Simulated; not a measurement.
The system is (4,0) SiC nanotube.

The structure is that after relaxation.

The cell holds 16 atoms: 8 Si and 8 C. Cell: a = 10.748 Å, b = 10.748 Å, c = 5.374 Å, α = 90.0°, β = 90.0°, γ = 90.0°. Vacuum lies along a and b. The structure's axis is c.

```xyz
16
Lattice="10.7480 0.0000 0.0000 0.0000 10.7480 0.0000 0.0000 0.0000 5.3741" Properties=species:S:1:pos:R:3
Si    3.4091    5.3738    5.3752
Si    5.3738    7.3385    5.3752
Si    5.3738    3.4091    5.3752
Si    7.3385    5.3738    5.3752
C     3.2034    5.3738    1.7939
C     5.3738    7.5441    1.7939
C     5.3738    3.2034    1.7939
C     7.5441    5.3738    1.7939
Si    3.9884    6.7591    2.6825
Si    3.9884    3.9884    2.6825
Si    6.7591    6.7591    2.6825
Si    6.7591    3.9884    2.6825
C     3.8451    6.9024    4.4795
C     3.8451    3.8451    4.4795
C     6.9024    6.9024    4.4795
C     6.9024    3.8451    4.4795
```

Computed with an electronic-structure code: DFT PBE, plane waves, PAW; relaxation at a fixed period. Settings: stretch 1.02, cutoff 420 eV, 1×1×12 k-mesh, Fermi-Dirac occupations, smearing width 0.05 eV, PAW set soft 2. Values taken over the cell's volume include its vacuum.

Q: Predict the electronic bands.

An even count of 64 valence electrons could fill 32 bands, but bands overlap in energy here, so the system is a metal. Of the bands kept, 1 crosses the Fermi level on this path.

The electronic bands at the labelled points (eV, zero at the Fermi level):

| point | band 29 | band 30 | band 31 | band 32 | band 33 | band 34 | band 35 | band 36 |
| --- | --- | --- | --- | --- | --- | --- | --- | --- |
| Γ | -0.31 | -0.19 | -0.19 | -0.17 | -0.13 | 2.33 | 2.33 | 2.33 |
| halfway | -0.72 | -0.72 | -0.11 | -0.08 | 0.27 | 2.45 | 2.69 | 2.69 |
| Z | -1.53 | -1.53 | -0.05 | -0.03 | 1.31 | 1.34 | 3.07 | 3.17 |

The run (relaxation of atoms and bands, PBE, SiC, 16 atoms, k-mesh 1×1×12, cutoff 420 eV) took 53 s on 4 threads of Arm Neoverse V1, shared host.

[Logs are printed without paths, hosts, clocks, repeated set-up lines and the standing remarks that a program may print on its own settings, such as how far it seeks lower states.]

[Hosts, paths, dates, database ids (printed as entryN), source tags and the programs' standing remarks are cut or masked in the printed files.]
